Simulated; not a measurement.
# k-point convergence of GW for Zr2CO2 (MXene monolayer)

How dense a mesh does GW need for Zr2CO2 (MXene monolayer), and how does the time grow?

Calculated with an electronic-structure code; G0W0 on PBE, plane waves, PAW; PAW set soft_1.

## 1. Starting point

The cell holds 5 atoms: 1 C, 2 Zr and 2 O. Cell: a = 3.307 Å, b = 3.307 Å, c = 32.500 Å, α = 90.0°, β = 90.0°, γ = 120.0°. It derives from C1O2Zr2. Vacuum lies along c.

The structure was relaxed with PBE. The runs that relaxed it are not among those shown. The Coulomb interaction is cut off across the vacuum.

## 2. The 3×3×1 mesh

Now the one-shot GW correction: screening in the RPA, then the self-energy of the levels asked for. This step takes PAW set soft_1 files.

input.yaml

```yaml
crystal:
  lattice:
    - [3.3074556946, 0.0, 0.0]
    - [-1.6537278473, 2.8643406534, 0.0]
    - [0.0, 0.0, 32.5]
  atoms:
    - { symbol: C, position: [0.0, 0.0, 0.5] }
    - { symbol: Zr, position: [0.3333333333, 0.6666666667, 0.5430209187] }
    - { symbol: Zr, position: [0.6666666667, 0.3333333333, 0.4569790813] }
    - { symbol: O, position: [0.6666666667, 0.3333333333, 0.5712810253] }
    - { symbol: O, position: [0.3333333333, 0.6666666667, 0.4287189747] }
  periodic: [true, true, false]
kpoints:
  mp_grid: { grid: [3, 3, 1] }
hamiltonian:
  xc: pbe
  pseudopotentials: { kind: paw, paw: { folder: soft_1 } }
scf:
  occupations: { method: fixed }
gw:
  n_empty_bands: 211
  ecut_chi: 45.0
  qp_bands: [v2, c2]
  qp_kpoints: band_edges
  screening: { model: contour_deformation }
```

Started as:

```bash
$ dft run input.yaml --threads 3 --pin off --max-ram 92160MiB --backend cuda --events-out ev --progress --plain --runs-dir out --devices 1 --max-vram 13GiB
```

Numbers of over 12 decimals in the logs are rounded to 6 here.

The program printed:

```text
GPUs: using 1 of 1 available (devices: 1).
Engine: dft, x86_64-unknown-linux-gnu
Pseudopotentials: kind: paw
Pseudopotential: C, paw, valence charge 4, recommended cutoff 420 eV (normal), soft_1/C.paw
Pseudopotential: Zr, paw, valence charge 12, recommended cutoff 420 eV (normal), soft_1/Zr.paw
Pseudopotential: O, paw, valence charge 6, recommended cutoff 420 eV (normal), soft_1/O.paw
Functional definition: PBE
  parameter kappa = 0.804
  parameter beta = 0.066725
  exchange = pbe_x(kappa = kappa, mu = beta*pi^2/3)
  correlation = pbe_c(beta = beta)
device memory: the entry about to start is reckoned to put 2.7 GiB on a device that reports 35.6 GiB free (of which the cap on the GPU budget leaves the run 13.0 GiB)
GPU FFT provider: cuFFT
GPU libraries: cuBLAS 13.8.2, cuFFT 12.4.0, cuSOLVER 12.3.4
Crystal: 5 atoms, lattice volume = 307.895 Å³
Basis set: ecut = 420 eV, 6121 PW (Γ)
Bands: 25, of which v1, the nominal top of the filled ones, is band 20 counted from 1 (19 counted from 0)
Symmetry: 12 space group operations
Space group: P-3m1 (ITA 164), of the structure as read, at distance tolerance 6.8e-5 Å
k-points: 3 of 9
Non-local potential: C, projectors of the file, l = 0: 2, l = 1: 2, l = 2: 1
Non-local potential: Zr, projectors of the file, l = 0: 3, l = 1: 2, l = 2: 2, l = 3: 1
Non-local potential: O, projectors of the file, l = 0: 2, l = 1: 2, l = 2: 1
PAW form: soft (Blöchl's): semilocal exchange-correlation on the pseudo side does not see the compensation charge
PAW one-centre angular grid: C, 110 points (default); XC on 64 Gauss nodes
PAW one-centre angular grid: Zr, 590 points (default); XC on 64 Gauss nodes
PAW one-centre angular grid: O, 110 points (default); XC on 64 Gauss nodes
Initial density: superposition of atomic densities (neutral atoms: chi_scale 0, normalization atom)
Initial wavefunctions: pseudopotential atomic-orbital guess
GPU buffer pool allocated for 129600 grid points (all kernels)
GPU transforms: local potential and band sums: pruned to the plane-wave sphere, on 24×24×225
Functional: x = pbe(κ = 0.804, μ = 0.219515), c = pbe(β = 0.066725)
SCF iter   1: F=—  HF=-9766.224182 eV  |F-HF|=—  |Δ(HF+E_count)|=         —  Δρ=7.99e-2  dr2=2.56e1  ethr=3.10e-3  ⟨swp⟩=7.3  Hψ=449  notcnv=0  defer=8
preconditioner: auto → Resta (q_TF=auto, 1.942 Å⁻¹)  ε∞=1.5  [insulator: Δε(μ)=3.376 eV  Ē_g=17.350 eV  n_scr=20 (ndim 8)  ℏωp=12.7 eV  f_vac=0.744  ε∞_Penn≈1.5  vacuum switching on, ρ_ref=2.2e-2 e/Å³]
SCF iter   2: F=—  HF=-9761.322768 eV  |F-HF|=—  |Δ(HF+E_count)|=    4.90e0  Δρ=5.68e-2  dr2=8.39e0  ethr=3.10e-3  ⟨swp⟩=5.3  Hψ=267  notcnv=0  defer=7
SCF iter   3: F=—  HF=-9759.607224 eV  |F-HF|=—  |Δ(HF+E_count)|=    1.72e0  Δρ=1.28e-2  dr2=5.22e-1  ethr=3.10e-3  ⟨swp⟩=4.3  Hψ=228  notcnv=0  defer=8
SCF iter   4: F=—  HF=-9759.574036 eV  |F-HF|=—  |Δ(HF+E_count)|=   3.32e-2  Δρ=9.48e-3  dr2=3.15e-1  ethr=1.31e-3  ⟨swp⟩=3.0  Hψ=146  notcnv=0  defer=8
SCF iter   5: F=—  HF=-9759.535695 eV  |F-HF|=—  |Δ(HF+E_count)|=   3.83e-2  Δρ=2.21e-3  dr2=1.73e-2  ethr=7.86e-4  ⟨swp⟩=3.0  Hψ=130  notcnv=0  defer=8
SCF iter   6: F=—  HF=-9759.531233 eV  |F-HF|=—  |Δ(HF+E_count)|=   4.46e-3  Δρ=6.22e-4  dr2=9.79e-4  ethr=4.34e-5  ⟨swp⟩=3.0  Hψ=162  notcnv=0  defer=8
SCF iter   7: F=—  HF=-9759.531503 eV  |F-HF|=—  |Δ(HF+E_count)|=   2.71e-4  Δρ=2.47e-4  dr2=2.91e-4  ethr=2.45e-6  ⟨swp⟩=3.0  Hψ=173  notcnv=0  defer=8
SCF iter   8: F=—  HF=-9759.531442 eV  |F-HF|=—  |Δ(HF+E_count)|=   6.10e-5  Δρ=5.68e-5  dr2=1.46e-5  ethr=7.27e-7  ⟨swp⟩=3.0  Hψ=127  notcnv=0  defer=8
SCF iter   9: F=—  HF=-9759.531442 eV  |F-HF|=—  |Δ(HF+E_count)|=   3.97e-7  Δρ=1.60e-5  dr2=1.25e-6  ethr=3.66e-8  ⟨swp⟩=3.7  Hψ=166  notcnv=0  defer=7
SCF iter  10: F=-9759.531442 eV  HF=-9759.531442 eV  |F-HF|=3.54e-8  |Δ(HF+E_count)|=   2.22e-7  Δρ=3.47e-6  dr2=5.02e-8  ethr=2.50e-10  ⟨swp⟩=15.3  Hψ=541  notcnv=0
SCF 1 converged in 10 iterations: F = -9759.531442 eV  dr2 = 5.02e-8
[...]
device memory: the entry about to start is reckoned to put 3.6 GiB on a device that reports 35.5 GiB free (of which the cap on the GPU budget leaves the run 13.0 GiB)
NSCF: frozen V_eff on 3 k-points
[...]
device memory: the entry about to start is reckoned to put 4.3 GiB on a device that reports 35.6 GiB free (of which the cap on the GPU budget leaves the run 13.0 GiB)
NSCF: frozen V_eff on 3 k-points
G₀W₀ screening: q 1/3
[... further progress lines ...]
device memory: the entry about to start is reckoned to put 0.9 GiB on a device that reports 35.4 GiB free (of which the cap on the GPU budget leaves the run 13.0 GiB)
NSCF: frozen V_eff on 1 k-points
SCF converged after 10 iterations
Free energy (F): -9759.531442 eV
Harris-Foulkes:  -9759.531442 eV  (|F-HF|=3.54e-8)
Internal energy: -9759.531442 eV  (E = F + TS)
E sigma→0 (E₀):  -9759.531442 eV
Fermi energy:    -5.210327 eV
--- Per-component energies (eV) ---
  E_band       = -881.034233
  E_kinetic    = 1056.126629
  E_local      = -95567.472256  (includes V_loc(G=0)·N_el)
  E_nonlocal   = 272.294376
  E_hartree    = 47124.105789
  E_xc         = -502.280599
  E_vxc        = -609.656286  (∫ρ·V_xc dr)
  E_paw        = -6351.175574  (= ΣΔE_a)
  E_vpaw       = -280.574486  (= ΣTr[D̂ρ^β])
  E_aug_tail   = 0.001500  (compensation charges beyond the density's cutoff)
  E_ewald      = 44208.868693
  E_smearing   = -0.000000  (= −TS)
  E_closure    = -0.000000  (closes the sum)
  Σ components = -9759.531442   (vs F -9759.531442, Δ=0.00e0)
--- Band table (eV) ---
  k-point 0: bands = [... 16 lower, -9.4598, -6.4284, -5.2103, -5.2103, -3.4456, -3.4456, -3.0173, -2.0506, ... 1 higher]
  k-point 1: bands = [... 16 lower, -9.0674, -7.7158, -6.5666, -6.3062, -4.1478, -2.0219, -1.7813, -1.2940, ... 1 higher]
  k-point 2: bands = [... 16 lower, -8.9649, -7.4902, -7.4861, -7.4861, -3.1565, -2.2491, -2.2491, -1.4332, ... 1 higher]
--- G₀W₀: contour deformation, 7 samples at zero and on the imaginary axis and 1 off it, 9 q-points, 211 empty bands' worth ---
  eigenvalues of the whole cell's RPA ε∞ on this k-mesh (on a slab, of 1 + 4πα/V) = 1.1681, 5.5968, 5.5968; static W/v taken at q = 0 is 0.378589
  gw.qp_kpoints: band_edges: 3 of 3 stored k-points solved, in 1 pass; an edge of the gap read off the rows below is read off those points alone
    ik  band        ε_KS         Σx   Σc(E_QP)       V_xc       Z   E_QP_lin       E_QP  E_QP is
     0    19     -5.2103   -19.0880     2.6299   -16.8102  0.7045    -4.8624    -4.8582  root
     0    20     -5.2103   -19.0880     2.6299   -16.8102  0.7045    -4.8624    -4.8582  root
     0    21     -3.4456   -10.6882    -5.0532   -16.6686  0.7130    -2.4692    -2.5183  root
     0    22     -3.4456   -10.6882    -5.0532   -16.6686  0.7130    -2.4692    -2.5183  root
     1    19     -6.5666   -19.2904     2.8954   -16.6165  0.6988    -6.3469    -6.3451  root
     1    20     -6.3062   -18.3305     2.5304   -16.0466  0.6994    -6.0615    -6.0597  root
     1    21     -4.1478   -11.9333    -3.8845   -16.5435  0.7146    -3.3973    -3.4221  root
     1    22     -2.0219   -10.8003    -5.2890   -17.0842  0.6761    -1.0781    -1.0269  root
     2    19     -7.4861   -20.3790     3.4417   -17.0660  0.6926    -7.3600    -7.3575  root
     2    20     -7.4861   -20.3790     3.4417   -17.0660  0.6926    -7.3600    -7.3575  root
     2    21     -3.1565   -11.3709    -4.7960   -17.0595  0.7090    -2.2216    -2.2639  root
     2    22     -2.2491   -10.2904    -5.2894   -16.4899  0.7044    -1.2914    -1.3391  root
```

The job ended after 5.8 s (1 × NVIDIA H100 80GB HBM3 (shared by 6 runs) with 3 threads of AMD EPYC 7R13 (Zen 3), shared host; peak memory 1.2 GiB; 7.1 s of CPU time).

The column dr2 measures how far the density is from self-consistency, as an energy; F and HF (Harris–Foulkes) agree once it is small.

This step gave:

* bands summed: 231
* plane waves in the screening matrix: 197
* q-points in the mesh: 9
* G0W0 gap on the mesh: 1.436 eV
* k of the valence top: 0, 0, 0
* k of the conduction bottom: 0, 0.3333, 0
* starting gap on the mesh: 1.063 eV
* Z at the valence top: 0.7045
* Z at the conduction bottom: 0.7146
* least direct G0W0 gap on the computed points: 2.340 eV

The gap on the mesh goes from 1.06 eV to 1.44 eV, a correction of +0.37 eV. Between the two edge states, bare exchange in place of the xc potential would open the gap by 6.89 eV, and correlation takes back 6.51 eV.

## 3. The 6×6×1 mesh

A second mesh at equal bands and cutoff isolates the sampling error.

input.yaml: that of step 2 with these lines changed.

```diff
@@ -13,3 +13,3 @@
 kpoints:
-  mp_grid: { grid: [3, 3, 1] }
+  mp_grid: { grid: [6, 6, 1] }
 hamiltonian:
```

The program printed:

```text
GPUs: using 1 of 1 available (devices: 1).
[...]
GPU FFT provider: cuFFT
GPU libraries: cuBLAS 13.8.2, cuFFT 12.4.0, cuSOLVER 12.3.4
Crystal: 5 atoms, lattice volume = 307.895 Å³
Basis set: ecut = 420 eV, 6121 PW (Γ)
Bands: 25, of which v1, the nominal top of the filled ones, is band 20 counted from 1 (19 counted from 0)
[... 1 set-up line as in the run before ...]
[...]
k-points: 7 of 36
[...]
GPU buffer pool allocated for 129600 grid points (all kernels)
[...]
SCF iter   1: F=—  HF=-9766.284117 eV  |F-HF|=—  |Δ(HF+E_count)|=         —  Δρ=7.96e-2  dr2=2.53e1  ethr=3.10e-3  ⟨swp⟩=7.3  Hψ=1069  notcnv=0  defer=19
[...]
SCF iter  10: F=-9759.694385 eV  HF=-9759.694385 eV  |F-HF|=1.84e-8  |Δ(HF+E_count)|=   2.76e-7  Δρ=3.50e-6  dr2=2.98e-8  ethr=2.50e-10  ⟨swp⟩=16.7  Hψ=1322  notcnv=0
SCF 1 converged in 10 iterations: F = -9759.694385 eV  dr2 = 2.98e-8
[...]
0    19     -5.3143   -18.6338     2.0322   -16.8027  0.7296    -5.1142    -5.1131  root
     0    20     -5.3143   -18.6338     2.0322   -16.8027  0.7296    -5.1142    -5.1131  root
     0    21     -3.4908   -11.0157    -4.5855   -16.6746  0.7372    -2.3603    -2.4174  root
     0    22     -3.4908   -11.0157    -4.5855   -16.6746  0.7372    -2.3603    -2.4174  root
     1    19     -6.2128   -19.9710     2.9079   -17.0598  0.7198    -6.2161    -6.2161  root
     1    20     -6.0037   -17.8090     1.8073   -16.1501  0.7265    -5.8560    -5.8553  root
     1    21     -3.7999   -11.2096    -4.1221   -16.3168  0.7389    -2.7703    -2.8148  root
     1    22     -2.6429   -11.4782    -4.7644   -17.3509  0.7218    -1.4653    -1.5347  root
[...]
6    19     -7.5495   -20.6304     3.3880   -17.1896  0.6979    -7.6024    -7.6023  root
     6    20     -7.5495   -20.6304     3.3880   -17.1896  0.6979    -7.6024    -7.6023  root
     6    21     -3.1980   -11.3571    -4.6161   -17.0675  0.7316    -2.0397    -2.1037  root
     6    22     -2.2873   -10.3157    -5.1105   -16.4969  0.7207    -1.1512    -1.2165  root
[key lines of the parts left out:]
SCF converged after 10 iterations
Free energy (F): -9759.694385 eV
Fermi energy:    -5.314314 eV
```

Run time: 21 s. Hardware: 1 × NVIDIA H100 80GB HBM3 (shared by 6 runs) with 3 threads; peak memory 1.3 GiB.

Numbers from this step:

| Item | Value |
| --- | --- |
| bands summed | 231 |
| plane waves in the screening matrix | 197 |
| q-points in the mesh | 36 |
| G0W0 gap on the mesh | 1.657 eV |
| k of the valence top | 0, 0, 0 |
| k of the conduction bottom | 0, -0.5, 0 |
| starting gap on the mesh | 0.9579 eV |
| Z at the valence top | 0.7296 |
| Z at the conduction bottom | 0.7383 |
| least direct G0W0 gap on the computed points | 2.696 eV |

Against the run with 3×3×1 mesh, 211 empty bands, screening to 45 eV, PAW set soft_1 files, the gap moves by +0.22 eV, while the start moved by −0.10 eV. A band edge is found at another k point on this mesh.

## 4. The 9×9×1 mesh

input.yaml: that of step 3 with these lines changed.

```diff
@@ -13,3 +13,3 @@
 kpoints:
-  mp_grid: { grid: [6, 6, 1] }
+  mp_grid: { grid: [9, 9, 1] }
 hamiltonian:
```

The program printed:

```text
GPUs: using 1 of 1 available (devices: 1).
[...]
GPU FFT provider: cuFFT
GPU libraries: cuBLAS 13.8.2, cuFFT 12.4.0, cuSOLVER 12.3.4
Crystal: 5 atoms, lattice volume = 307.895 Å³
Basis set: ecut = 420 eV, 6121 PW (Γ)
Bands: 25, of which v1, the nominal top of the filled ones, is band 20 counted from 1 (19 counted from 0)
[... 1 set-up line as in the run before ...]
[...]
k-points: 12 of 81
[...]
1    22     -2.9916   -11.5488    -4.4603   -17.1329  0.7345    -1.8042    -1.8678  root
[...]
10    19     -7.4281   -19.3899     2.9361   -16.4129  0.7036    -7.4692    -7.4690  root
    10    20     -7.0999   -19.9026     3.0268   -16.8057  0.7147    -7.1702    -7.1700  root
    10    21     -3.3952   -11.4726    -4.2405   -16.7913  0.7377    -2.2610    -2.3170  root
    10    22     -2.2970   -10.7786    -4.9662   -16.8686  0.7224    -1.1094    -1.1732  root
[key lines of the parts left out:]
SCF converged after 10 iterations
Free energy (F): -9759.705775 eV
Fermi energy:    -5.326940 eV
```

Run time: 46 s. Hardware: 1 × NVIDIA H100 80GB HBM3 (shared by 6 runs) with 3 threads; peak memory 1.5 GiB.

Numbers from this step:

- bands summed: 231
- plane waves in the screening matrix: 197
- G0W0 gap on the mesh: 1.751 eV
- k of the valence top: 0, 0, 0
- k of the conduction bottom: 0, 0.4444, 0
- starting gap on the mesh: 0.9867 eV
- least direct G0W0 gap on the computed points: 2.759 eV

Against the run with 6×6×1 mesh, 211 empty bands, screening to 45 eV, PAW set soft_1 files, the gap moves by +0.09 eV, while the start moved by +0.03 eV. A band edge is found at another k point on this mesh.

## 5. The 12×12×1 mesh

input.yaml: that of step 4 with these lines changed.

```diff
@@ -13,3 +13,3 @@
 kpoints:
-  mp_grid: { grid: [9, 9, 1] }
+  mp_grid: { grid: [12, 12, 1] }
 hamiltonian:
```

The program printed:

```text
GPUs: using 1 of 1 available (devices: 1).
[...]
GPU FFT provider: cuFFT
GPU libraries: cuBLAS 13.8.2, cuFFT 12.4.0, cuSOLVER 12.3.4
Crystal: 5 atoms, lattice volume = 307.895 Å³
Basis set: ecut = 420 eV, 6121 PW (Γ)
Bands: 25, of which v1, the nominal top of the filled ones, is band 20 counted from 1 (19 counted from 0)
[... 1 set-up line as in the run before ...]
[...]
k-points: 19 of 144
[...]
1    22     -3.1758   -11.4747    -4.3846   -16.9852  0.7407    -1.9925    -2.0499  root
[...]
17    19     -7.5037   -19.8389     3.1005   -16.6767  0.7023    -7.5654    -7.5653  root
    17    20     -7.2245   -19.8428     3.0397   -16.7243  0.7135    -7.3036    -7.3034  root
    17    21     -3.3110   -11.3932    -4.3667   -16.8686  0.7390    -2.1451    -2.2023  root
    17    22     -2.3290   -10.6726    -4.9549   -16.7522  0.7257    -1.1395    -1.2042  root
[key lines of the parts left out:]
SCF converged after 10 iterations
Free energy (F): -9759.706519 eV
Fermi energy:    -5.328287 eV
```

It took 2.4 min on 1 × NVIDIA H100 80GB HBM3 (shared by 6 runs) with 3 threads; peak memory 1.7 GiB; 4.3 min of CPU time.

This step gave:

| Property | Result |
| --- | --- |
| bands summed | 231 |
| plane waves in the screening matrix | 197 |
| G0W0 gap on the mesh | 1.740 eV |
| k of the valence top | 0, 0, 0 |
| k of the conduction bottom | 0, -0.5, 0 |
| starting gap on the mesh | 0.9666 eV |
| least direct G0W0 gap on the computed points | 2.771 eV |

Against the run with 9×9×1 mesh, 211 empty bands, screening to 45 eV, PAW set soft_1 files, the gap moves by −0.012 eV, while the start moved by −0.02 eV. A band edge is found at another k point on this mesh.

## 6. The meshes together

Times are wall times on 1 × NVIDIA H100 80GB HBM3 (shared by 6 runs) with 3 threads of AMD EPYC 7R13 (Zen 3), shared host, good to a factor of about two.

```csv
mesh,points,irreducible,start (eV),G0W0 (eV),shift (eV),mean of 1 + 4πα/V (set by the cell height),time
3×3×1,9,3,1.063,1.436,+0.374,4.12,5.8 s
6×6×1,36,7,0.958,1.657,+0.699,2.90,21 s
9×9×1,81,12,0.987,1.751,+0.765,2.65,46 s
12×12×1,144,19,0.967,1.740,+0.773,2.60,2.4 min
```

## 7. Results

```
3×3×1    : 1.436 eV (shift +0.374)
6×6×1    : 1.657 eV (shift +0.699)
9×9×1    : 1.751 eV (shift +0.765)
12×12×1  : 1.740 eV (shift +0.773)
settings : PBE start, 211 empty bands, 45 eV
```

The shift is +0.37 eV on 3×3×1 and +0.77 eV on 12×12×1. On 12×12×1 the edges lie at Γ and (0.000, 0.500, 0.000), on 9×9×1 at Γ and (0.000, 0.444, 0.000), so these two shifts belong to different pairs of states. The mean of 1 + 4πα/V (set by the cell height) ranges from 2.60 to 4.12 and ends at 2.60; the coarsest mesh overstates it. The starting gap changes too, by 0.10 eV, since the meshes hold different points and converge the density differently. From 9 to 144 points the time grows 25-fold. Bands and cutoff are modest here, so the values stand off the basis limit. The many-body steps are scalar-relativistic: spin-orbit coupling is not in them.

[Paths, hosts, dates, memory and timing lines, banners, echoed tables and standing remarks are left out of the program output.]

[Logs are printed without paths, hosts, clocks, repeated set-up lines and the standing remarks that a program may print on its own settings, such as how far it seeks lower states.]

[Runs of the session that timed out or met a known fault of the program may be left out.]

[Cells called generated may have been cut or substituted from an entry of the Crystallography Open Database or the Materials Project.]

[Hosts, paths, dates, database ids (printed as entryN), source tags and the programs' standing remarks are cut or masked in the printed files.]
